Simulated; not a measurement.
## Bare Al-Cu alloy nanowire along [110] (46 atoms): cost and accuracy of settings

Aim: see how far forces and energy of bare Al-Cu alloy nanowire along [110] (46 atoms) move when the settings change, and what each change costs. A setting counts as converged where the r.m.s. difference of forces stays under 1 % of the r.m.s. force.

Main program and level: unnamed code; Kohn-Sham DFT, PBE, PAW (set soft_2), plane waves.

**1. Set-up**

The cell holds 46 atoms: 23 Cu and 23 Al. Cell: a = 21.150 Å, b = 20.455 Å, c = 5.357 Å, α = 90.0°, β = 90.0°, γ = 90.0°. It derives from Al (fcc) and Cu. Hexagon section of size parameter 6.53 Å cut from fcc Al (a = 4.05 Å) along [110], 2 periods, 9 Å of vacuum, 23 atoms Cu at random; minimised with a classical potential (one cell length free). Vacuum lies along a and b. The structure repeats along c.

Before any run, some limits are plain. The cell is under 6 Å thick along one periodic direction, so every atom has periodic images of itself close by, which move with it. The host structure and its lattice constant were typed by rule, without a check against the phase diagram.

**2. Plane-wave single point**

This run is the reference for what follows, at a cutoff of 420 eV.

Contents of input.yaml:

```yaml
crystal:
  lattice:
    - [21.15, 0.0, 0.0]
    - [0.0, 20.45513, 0.0]
    - [0.0, 0.0, 5.3566]
  atoms:
    - { symbol: Cu, position: [0.24268, 0.43663, 0.28369] }
    - { symbol: Cu, position: [0.24145, 0.43695, 0.78453] }
    - { symbol: Cu, position: [0.23783, 0.55489, 0.28424] }
    - { symbol: Cu, position: [0.23715, 0.55564, 0.78524] }
    - { symbol: Cu, position: [0.41739, 0.3091, 0.28431] }
    - { symbol: Cu, position: [0.41782, 0.31202, 0.78394] }
    - { symbol: Al, position: [0.32391, 0.36703, 0.03194] }
    - { symbol: Al, position: [0.41183, 0.43643, 0.28656] }
    - { symbol: Al, position: [0.32344, 0.36665, 0.53626] }
    - { symbol: Cu, position: [0.41285, 0.43696, 0.7818] }
    - { symbol: Cu, position: [0.32613, 0.49933, 0.03012] }
    - { symbol: Cu, position: [0.40802, 0.56607, 0.28655] }
    - { symbol: Cu, position: [0.32553, 0.49934, 0.53846] }
    - { symbol: Cu, position: [0.40877, 0.56409, 0.78198] }
    - { symbol: Al, position: [0.317, 0.62809, 0.03589] }
    - { symbol: Cu, position: [0.40699, 0.69544, 0.28671] }
    - { symbol: Al, position: [0.31649, 0.62837, 0.53404] }
    - { symbol: Al, position: [0.40248, 0.70095, 0.78492] }
    - { symbol: Al, position: [0.49622, 0.23648, 0.03345] }
    - { symbol: Al, position: [0.58606, 0.30586, 0.28555] }
    - { symbol: Al, position: [0.49604, 0.23688, 0.53503] }
    - { symbol: Al, position: [0.58707, 0.30445, 0.78292] }
    - { symbol: Cu, position: [0.50099, 0.37253, 0.03227] }
    - { symbol: Cu, position: [0.58569, 0.43781, 0.29035] }
    - { symbol: Cu, position: [0.5005, 0.37429, 0.53666] }
    - { symbol: Cu, position: [0.58608, 0.4356, 0.77955] }
    - { symbol: Al, position: [0.49946, 0.50151, 0.03541] }
    - { symbol: Cu, position: [0.59032, 0.56719, 0.28864] }
    - { symbol: Cu, position: [0.49958, 0.50163, 0.53521] }
    - { symbol: Al, position: [0.59004, 0.56687, 0.78219] }
    - { symbol: Al, position: [0.49644, 0.63398, 0.03485] }
    - { symbol: Al, position: [0.59133, 0.70147, 0.28502] }
    - { symbol: Al, position: [0.49646, 0.63042, 0.53375] }
    - { symbol: Al, position: [0.59188, 0.70465, 0.78435] }
    - { symbol: Al, position: [0.49415, 0.76734, 0.03538] }
    - { symbol: Cu, position: [0.49487, 0.75795, 0.5304] }
    - { symbol: Cu, position: [0.67063, 0.37184, 0.03502] }
    - { symbol: Al, position: [0.76607, 0.42708, 0.28454] }
    - { symbol: Cu, position: [0.67062, 0.37541, 0.53262] }
    - { symbol: Al, position: [0.76566, 0.42594, 0.78162] }
    - { symbol: Al, position: [0.67583, 0.4973, 0.03525] }
    - { symbol: Cu, position: [0.7673, 0.55431, 0.29076] }
    - { symbol: Cu, position: [0.67565, 0.49889, 0.53161] }
    - { symbol: Al, position: [0.77431, 0.55545, 0.78607] }
    - { symbol: Al, position: [0.68672, 0.63206, 0.03775] }
    - { symbol: Al, position: [0.68629, 0.63086, 0.53542] }
kpoints:
  mp_grid: { grid: [1, 1, 4] }
hamiltonian:
  xc: pbe
scf:
  occupations: { method: fermi_dirac, width: 0.1 }
output:
  forces: true
  populations: true
  dos:
    method: { smearing: { sigma: 0.15 } }
    de: 0.1
    projected: { site_lists: { Al: [Al], Cu: [Cu] } }
  eigenvalues: true
  write_density: true
  write_potential: true
  volumetric_format: npy
```

On the command line:

```
$ dft run input.yaml --threads 4 --pin off --max-ram 8192MiB --backend cpu --events-out ev --progress --plain --runs-dir out
```

Numbers of over 12 decimals in the logs are rounded to 6 here.

What it wrote:

```text
Engine: dft, x86_64-unknown-linux-gnu
Pseudopotentials: kind: paw
Pseudopotential: Cu, paw, valence charge 19, recommended cutoff 420 eV (normal), Cu.paw
Pseudopotential: Al, paw, valence charge 3, recommended cutoff 420 eV (normal), Al.paw
[... 5 lines on functional and potentials left out ...]
Crystal: 46 atoms, lattice volume = 2317.404 Å³
Basis set: ecut = 420 eV, 45195 PW (Γ), exchange–correlation on 288×288×72 points (8 copies of the dense FFT grid, shifted against one another)
Bands: 304, of which v1, the nominal top of the filled ones, is band 253 counted from 1 (252 counted from 0)
Symmetry: 1 space group operations
Space group: P1 (ITA 1), of the structure as read, at distance tolerance 1.3e-4 Å
k-points: 3 of 4 (time reversal used)
[... 5 lines on functional and potentials left out ...]
Initial density: superposition of atomic densities (neutral atoms: chi_scale 0, normalization atom), corrected by the library's trained network
Initial wavefunctions: pseudopotential atomic-orbital guess
Functional: x = pbe(κ = 0.804, μ = 0.219515), c = pbe(β = 0.066725)
SCF iter   1: F=—  HF=-164732.789263 eV  |F-HF|=—  |Δ(HF+E_count)|=         —  Δρ=3.09e-3  dr2=1.62e0  ethr=1.77e-3  ⟨swp⟩=9.7  Hψ=4162  notcnv=0  defer=49
preconditioner: auto → LDOS  [metal: Δε(μ)=0.061 eV  Ē_g=6.132 eV  σ=0.100 eV  W_gap=0.15  n_scr=360 (ndim 8)  ℏωp=13.8 eV  f_vac=0.643  D(μ)=17.20/eV (n_scr^D=44)  β→1.0]
SCF iter   2: F=—  HF=-164732.753587 eV  |F-HF|=—  |Δ(HF+E_count)|=   3.57e-2  Δρ=3.33e-3  dr2=3.58e-1  ethr=3.20e-4  ⟨swp⟩=2.0  Hψ=1563  notcnv=0  defer=52
SCF iter   3: F=—  HF=-164732.738976 eV  |F-HF|=—  |Δ(HF+E_count)|=   1.46e-2  Δρ=2.95e-3  dr2=1.23e-1  ethr=7.08e-5  ⟨swp⟩=2.0  Hψ=1429  notcnv=0  defer=52
SCF iter   4: F=—  HF=-164732.714880 eV  |F-HF|=—  |Δ(HF+E_count)|=   2.41e-2  Δρ=3.00e-4  dr2=3.57e-3  ethr=2.43e-5  ⟨swp⟩=2.0  Hψ=1298  notcnv=0  defer=52
SCF iter   5: F=—  HF=-164732.715168 eV  |F-HF|=—  |Δ(HF+E_count)|=   2.88e-4  Δρ=2.78e-4  dr2=1.30e-3  ethr=7.06e-7  ⟨swp⟩=3.0  Hψ=1767  notcnv=0  defer=52
SCF iter   6: F=—  HF=-164732.715183 eV  |F-HF|=—  |Δ(HF+E_count)|=   1.57e-5  Δρ=8.62e-5  dr2=2.18e-4  ethr=2.57e-7  ⟨swp⟩=2.0  Hψ=1624  notcnv=0  defer=52
SCF iter   7: F=—  HF=-164732.715225 eV  |F-HF|=—  |Δ(HF+E_count)|=   4.21e-5  Δρ=4.43e-5  dr2=5.47e-5  ethr=4.32e-8  ⟨swp⟩=2.0  Hψ=1273  notcnv=0  defer=52
SCF iter   8: F=—  HF=-164732.716084 eV  |F-HF|=—  |Δ(HF+E_count)|=   8.59e-4  Δρ=3.05e-5  dr2=1.75e-5  ethr=1.08e-8  ⟨swp⟩=2.0  Hψ=1390  notcnv=0  defer=52
SCF iter   9: F=—  HF=-164732.716084 eV  |F-HF|=—  |Δ(HF+E_count)|=   3.81e-8  Δρ=5.70e-6  dr2=1.10e-6  ethr=3.47e-9  ⟨swp⟩=2.0  Hψ=1282  notcnv=0  defer=52
SCF iter  10: F=—  HF=-164732.716088 eV  |F-HF|=—  |Δ(HF+E_count)|=   3.43e-6  Δρ=5.78e-6  dr2=6.23e-7  ethr=2.18e-10  ⟨swp⟩=3.7  Hψ=2137  notcnv=0  defer=52
SCF iter  11: F=—  HF=-164732.716088 eV  |F-HF|=—  |Δ(HF+E_count)|=   8.84e-7  Δρ=2.77e-6  dr2=1.78e-7  ethr=1.23e-10  ⟨swp⟩=2.0  Hψ=1291  notcnv=0  defer=52
SCF iter  12: F=-164732.716089 eV  HF=-164732.716089 eV  |F-HF|=1.09e-7  |Δ(HF+E_count)|=   1.29e-7  Δρ=7.00e-7  dr2=1.55e-8  ethr=1.98e-11  ⟨swp⟩=29.0  Hψ=7474  notcnv=0
SCF 1 converged in 12 iterations: F = -164732.716089 eV  dr2 = 1.55e-8
  greatest PAW one-centre occupation: 1.000 electrons in one spin orbital (limit 2), on the Cu atom at site 3 (counted from 0), in its partial waves of l = 0
WARN: The output density's exchange-correlation potential varies sharply where the density is thin. Do not read a vacuum level from v_tot or v_xc, or from such a field of the output density. On a cell that repeats whose density bears no net charge and no dipole along the vacuum's axis use v_es (v_loc + v_h of the components); [...]
SCF converged after 12 iterations
Free energy (F): -164732.716089 eV
Harris-Foulkes:  -164732.716089 eV  (|F-HF|=1.09e-7)
Internal energy: -164732.146493 eV  (E = F + TS)
E sigma→0 (E₀):  -164732.431291 eV
Entropy (-TS):   -0.569596 eV (-12.383 meV/atom)
Fermi energy:    0.169428 eV
--- Per-component energies (eV) ---
  E_band       = -15849.180583
  E_kinetic    = 7387.333768
  E_local      = -634058.498545  (includes V_loc(G=0)·N_el)
  E_nonlocal   = 9212.141891
  E_hartree    = 307697.540349
  E_xc         = -2944.882197
  E_vxc        = -3284.424566  (∫ρ·V_xc dr)
  E_paw        = -49007.420438  (= ΣΔE_a)
  E_vpaw       = -10500.836620  (= ΣTr[D̂ρ^β])
  E_aug_tail   = 0.006248  (compensation charges beyond the density's cutoff)
  E_ewald      = 196981.632432
  E_smearing   = -0.569596  (= −TS)
  E_closure    = -0.000000  (closes the sum)
  Σ components = -164732.716089   (vs F -164732.716089, Δ=0.00e0)
--- Forces (eV/Å), atoms counted from 1 ---
  atom   1  Cu     0.47320346    -0.33003522    -0.01406866
  atom   2  Cu     0.51925857    -0.34350299     0.01351375
  atom   3  Cu     0.50305484     0.38910462     0.00545488
  atom   4  Cu     0.52834329     0.35728602    -0.00502119
  atom   5  Cu    -0.24915082     0.06880504    -0.00033973
  atom   6  Cu    -0.29302569    -0.23867343     0.00218018
  atom   7  Al    -0.22877898    -0.19717538    -0.09177829
  atom   8  Al     0.21208638     0.30593534     0.28556114
  atom   9  Al    -0.21546462    -0.16963807     0.07372270
  atom  10  Cu    -0.03994778     0.13815862     0.08811075
  atom  11  Cu    -0.06484206    -0.10685828     0.12779867
  atom  12  Cu     0.23545006    -0.11903793    -0.05395562
  atom  13  Cu    -0.00426123    -0.09268730    -0.12430862
  atom  14  Cu     0.26848541     0.25338438     0.05000811
[...]
atom  45  Al     0.06318288     0.00740400     0.26222048
  atom  46  Al     0.16155115    -0.15069840    -0.29880109
  max |Σ_I F_I| component: 2.02e-5 eV/Å
--- Band table (eV) ---
  k-point 0: bands = ["-113.0918", "-112.9126", "-112.8668", "-112.8562", [... 288 levels ...], "3.9287", "3.9352", "4.0506", "4.1774", "4.2699", "4.3278", "4.4220", "4.4961", "4.5388", "4.6642", "4.6761", "4.7754"]
  k-point 1: bands = ["-113.0918", "-112.9126", "-112.8668", "-112.8562", [... 288 levels ...], "4.3632", "4.3888", "4.4779", "4.5075", "4.6100", "4.6519", "4.7195", "4.7563", "4.7931", "4.9217", "5.0159", "5.0756"]
  k-point 2: bands = ["-113.0918", "-112.9126", "-112.8668", "-112.8562", [... 288 levels ...], "4.2867", "4.3897", "4.4710", "4.5638", "4.5735", "4.7040", "4.9042", "4.9333", "5.0162", "5.0367", "5.1815", "5.2884"]
--- Löwdin populations: 46 sites ---
  site symbol       q [e]
     0     Cu     18.6674
     1     Cu     18.6615
     2     Cu     18.6679
[...]
45     Al      3.1326
  spilling = 0.007933 (of n_electrons = 506.000000)
```

Run time: 95 s. Hardware: 4 threads of AMD EPYC 9R14 (Zen 4), shared host; peak memory 5.5 GiB.

The program notes that it cut back its work space to fit the memory limit and the exchange-correlation potential is rough where the density is thin.

Read from the output:

```
free energy                             : -164732.7161 eV
free energy per atom                    : -3581.1460 eV/atom
SCF cycles                              : 12
r.m.s. force component                  : 0.2257 eV/Å
longest force                           : 0.6378 eV/Å
Fermi energy                            : 0.1694 eV
levels partly filled by over 2 per cent : 19
spilling of the projection              : 0.007933
```

The r.m.s. force component of 0.23 eV/Å sets the scale for the differences below.

**3. Dispersion D4**

Semilocal functionals miss long-range dispersion, so a term for it is added. Such a term doesn't depend on the density, so the levels stay.

This step: Kohn-Sham DFT, PBE+D4, PAW (set soft_2), plane waves.

input.yaml, the sections that differ from step 2:

```yaml
hamiltonian:
  xc: pbe
  dispersion: d4
output:
  forces: true
  populations: intrinsic
  dos:
    method: { smearing: { sigma: 0.08 } }
    de: 0.1
    projected: { site_lists: { Al: [Al], Cu: [Cu] } }
  eigenvalues: true
# crystal, kpoints, scf: as in step 2
```

What it wrote:

```text
[...]
Crystal: 46 atoms, lattice volume = 2317.404 Å³
Basis set: ecut = 420 eV, 45195 PW (Γ), exchange–correlation on 288×288×72 points (8 copies of the dense FFT grid, shifted against one another)
Bands: 304, of which v1, the nominal top of the filled ones, is band 253 counted from 1 (252 counted from 0)
Symmetry: 1 space group operations
[...]
k-points: 3 of 4 (time reversal used)
[...]
SCF iter   1: F=—  HF=-164746.961329 eV  |F-HF|=—  |Δ(HF+E_count)|=         —  Δρ=3.09e-3  dr2=1.62e0  ethr=1.77e-3  ⟨swp⟩=9.7  Hψ=4162  notcnv=0  defer=49
[...]
SCF iter  11: F=—  HF=-164746.888155 eV  |F-HF|=—  |Δ(HF+E_count)|=   8.84e-7  Δρ=2.77e-6  dr2=1.78e-7  ethr=1.23e-10  ⟨swp⟩=2.0  Hψ=1291  notcnv=0  defer=52
SCF iter  12: F=-164746.888155 eV  HF=-164746.888155 eV  |F-HF|=1.09e-7  |Δ(HF+E_count)|=   1.29e-7  Δρ=7.00e-7  dr2=1.55e-8  ethr=1.98e-11  ⟨swp⟩=23.0  Hψ=4119  notcnv=0
SCF 1 converged in 12 iterations: F = -164746.888155 eV  dr2 = 1.55e-8
[...]
SCF converged after 12 iterations
Free energy (F): -164746.888155 eV
[...]
Internal energy: -164746.318559 eV  (E = F + TS)
E sigma→0 (E₀):  -164746.603357 eV
Entropy (-TS):   -0.569596 eV (-12.383 meV/atom)
Fermi energy:    0.169428 eV
[...]
Σ components = -164746.888155   (vs F -164746.888155, Δ=0.00e0)
--- Forces (eV/Å), atoms counted from 1 ---
  atom   1  Cu     0.59886862    -0.28369474    -0.01390628
  atom   2  Cu     0.64367938    -0.29787125     0.01337957
  atom   3  Cu     0.62816759     0.35032152     0.00562012
  atom   4  Cu     0.65322104     0.31780254    -0.00519170
[...]
atom  46  Al     0.07678510    -0.23130171    -0.29560864
  max |Σ_I F_I| component: 2.10e-5 eV/Å
--- Band table (eV) ---
[...]
--- intrinsic populations: 46 sites ---
  site symbol       q [e]
     0     Cu     18.7490
     1     Cu     18.7409
     2     Cu     18.7507
[...]
45     Al      3.2239
  spilling = 0.000000 (of n_electrons = 506.000000)
```

Elapsed: 86 s, on 4 threads; peak memory 5.5 GiB; 5.5 min of CPU time.

Forces differ from the reference by 63 meV/Å r.m.s., 28 % of their size.

**4. Functional r2SCAN (500 eV)**

The meta-GGA r2SCAN uses the kinetic energy density as well as the density and its gradient. Besides, the cutoff goes from 420 to 500 eV.

This step: Kohn-Sham DFT, r2SCAN, PAW (set soft_2), plane waves.

input.yaml, the sections that differ from step 3:

```yaml
hamiltonian:
  xc: r2scan
output:
  forces: true
  populations: true
  dos:
    method: { smearing: { sigma: 0.1 } }
    de: 0.1
    projected: { site_lists: { Al: [Al], Cu: [Cu] } }
  eigenvalues: true
# crystal, kpoints, scf: as in step 3
```

What it wrote:

```text
[...]
Crystal: 46 atoms, lattice volume = 2317.404 Å³
Basis set: ecut = 500 eV, 58837 PW (Γ), exchange–correlation on 640×600×160 points (64 copies of the dense FFT grid, shifted against one another)
Bands: 304, of which v1, the nominal top of the filled ones, is band 253 counted from 1 (252 counted from 0)
Symmetry: 1 space group operations
[...]
k-points: 3 of 4 (time reversal used)
[...]
SCF iter   1: F=—  HF=-164937.701886 eV  |F-HF|=—  |Δ(HF+E_count)|=         —  Δρ=1.82e-2  dr2=9.45e0  dr2_τ=1.12e-1  ethr=1.77e-3  ⟨swp⟩=10.3  Hψ=4122  notcnv=0  defer=56
[...]
SCF iter  12: F=—  HF=-164936.995927 eV  |F-HF|=—  |Δ(HF+E_count)|=   6.46e-7  Δρ=3.48e-6  dr2=2.29e-7  dr2_τ=1.25e-9  ethr=1.78e-10  ⟨swp⟩=3.0  Hψ=1367  notcnv=0  defer=63
SCF iter  13: F=-164936.995927 eV  HF=-164936.995927 eV  |F-HF|=2.19e-8  |Δ(HF+E_count)|=   4.92e-8  Δρ=1.50e-6  dr2=5.31e-8  dr2_τ=3.66e-10  ethr=1.98e-11  ⟨swp⟩=22.3  Hψ=4463  notcnv=0
SCF 1 converged in 13 iterations: F = -164936.995927 eV  dr2 = 5.31e-8
[...]
SCF converged after 13 iterations
Free energy (F): -164936.995927 eV
[...]
Internal energy: -164936.478750 eV  (E = F + TS)
E sigma→0 (E₀):  -164936.737338 eV
Entropy (-TS):   -0.517177 eV (-11.243 meV/atom)
Fermi energy:    0.099542 eV
[...]
Σ components = -164936.995927   (vs F -164936.995927, Δ=0.00e0)
--- Forces (eV/Å), atoms counted from 1 ---
  atom   1  Cu     0.72385741    -0.14460178    -0.01528341
  atom   2  Cu     0.77286710    -0.16115937     0.01482765
  atom   3  Cu     0.77139287     0.22880824     0.00192792
  atom   4  Cu     0.80191448     0.19234309    -0.00231923
[...]
atom  46  Al     0.08504477    -0.28124392    -0.32779944
  max |Σ_I F_I| component: 1.74e-5 eV/Å
--- Band table (eV) ---
[...]
--- Löwdin populations: 46 sites ---
  site symbol       q [e]
     0     Cu     18.6585
     1     Cu     18.6517
     2     Cu     18.6583
[...]
45     Al      3.1285
  spilling = 0.008324 (of n_electrons = 506.000000)
```

The job ended after 2.9 min (4 threads; peak memory 6.4 GiB; 11 min of CPU time).

Forces differ from the reference by 96 meV/Å r.m.s., 43 % of their size. It took 2.9 min and 13 cycles; the reference's time can't be set against it, since the two runs asked for unlike analyses.

**5. Cutoff 350 eV**

The basis is cut, and this run measures the price in accuracy. It goes from 420 to 350 eV.

This step: Kohn-Sham DFT, PBE, PAW (set soft_2), plane waves.

input.yaml, the sections that differ from step 4:

```yaml
hamiltonian:
  xc: pbe
output:
  forces: true
  populations: true
  dos:
    method: { smearing: { sigma: 0.08 } }
    de: 0.1
    projected: { site_lists: { Al: [Al], Cu: [Cu] } }
  eigenvalues: true
basis:
  ecutwfc: "350 eV"
# crystal, kpoints, scf: as in step 4
```

What it wrote:

```text
Warning: basis.ecutwfc = 350 eV is below the records' recommended 420 eV, and the density's cutoff is lower with it unless basis.ecutrho_ratio is high enough to keep the records' density cutoff: compare with a run at a higher cutoff
[...]
Crystal: 46 atoms, lattice volume = 2317.404 Å³
Basis set: ecut = 350 eV, 34479 PW (Γ), exchange–correlation on 270×250×72 points (8 copies of the dense FFT grid, shifted against one another)
Bands: 304, of which v1, the nominal top of the filled ones, is band 253 counted from 1 (252 counted from 0)
Symmetry: 1 space group operations
[...]
k-points: 3 of 4 (time reversal used)
[...]
SCF iter   1: F=—  HF=-164732.358065 eV  |F-HF|=—  |Δ(HF+E_count)|=         —  Δρ=3.18e-3  dr2=1.62e0  ethr=1.77e-3  ⟨swp⟩=9.7  Hψ=4120  notcnv=0  defer=49
[...]
SCF iter  11: F=—  HF=-164732.279354 eV  |F-HF|=—  |Δ(HF+E_count)|=   7.46e-7  Δρ=2.59e-6  dr2=1.44e-7  ethr=1.28e-10  ⟨swp⟩=2.0  Hψ=1619  notcnv=0  defer=52
SCF iter  12: F=-164732.279355 eV  HF=-164732.279355 eV  |F-HF|=3.89e-8  |Δ(HF+E_count)|=   4.87e-7  Δρ=1.26e-6  dr2=4.39e-8  ethr=1.98e-11  ⟨swp⟩=23.0  Hψ=4076  notcnv=0
SCF 1 converged in 12 iterations: F = -164732.279355 eV  dr2 = 4.39e-8
[...]
SCF converged after 12 iterations
Free energy (F): -164732.279355 eV
[...]
Internal energy: -164731.709980 eV  (E = F + TS)
E sigma→0 (E₀):  -164731.994667 eV
Entropy (-TS):   -0.569375 eV (-12.378 meV/atom)
Fermi energy:    0.169478 eV
[...]
Σ components = -164732.279355   (vs F -164732.279355, Δ=0.00e0)
--- Forces (eV/Å), atoms counted from 1 ---
  atom   1  Cu     0.46794301    -0.33721294    -0.01418157
  atom   2  Cu     0.51308679    -0.35091776     0.01358773
  atom   3  Cu     0.49676804     0.39552924     0.00539318
  atom   4  Cu     0.52124379     0.36414646    -0.00495187
[...]
atom  46  Al     0.15989149    -0.14804734    -0.29743430
  max |Σ_I F_I| component: 4.49e-5 eV/Å
--- Band table (eV) ---
[...]
--- Löwdin populations: 46 sites ---
  site symbol       q [e]
     0     Cu     18.6676
     1     Cu     18.6617
     2     Cu     18.6682
[...]
45     Al      3.1325
  spilling = 0.007924 (of n_electrons = 506.000000)
```

The job ended after 62 s (4 threads; peak memory 5.1 GiB).

The program notes that the cutoff lies under the one recommended for these potentials.

Forces differ from the reference by 2.6 meV/Å r.m.s., 1.1 % of their size, over a tolerance of 1 %; the energy by +9.5 meV/atom.

[end of part 1 of 2]

[Logs are printed without paths, hosts, clocks, repeated set-up lines and the standing remarks that a program may print on its own settings, such as how far it seeks lower states.]

[Hosts, paths, dates, database ids (printed as entryN), source tags and the programs' standing remarks are cut or masked in the printed files.]
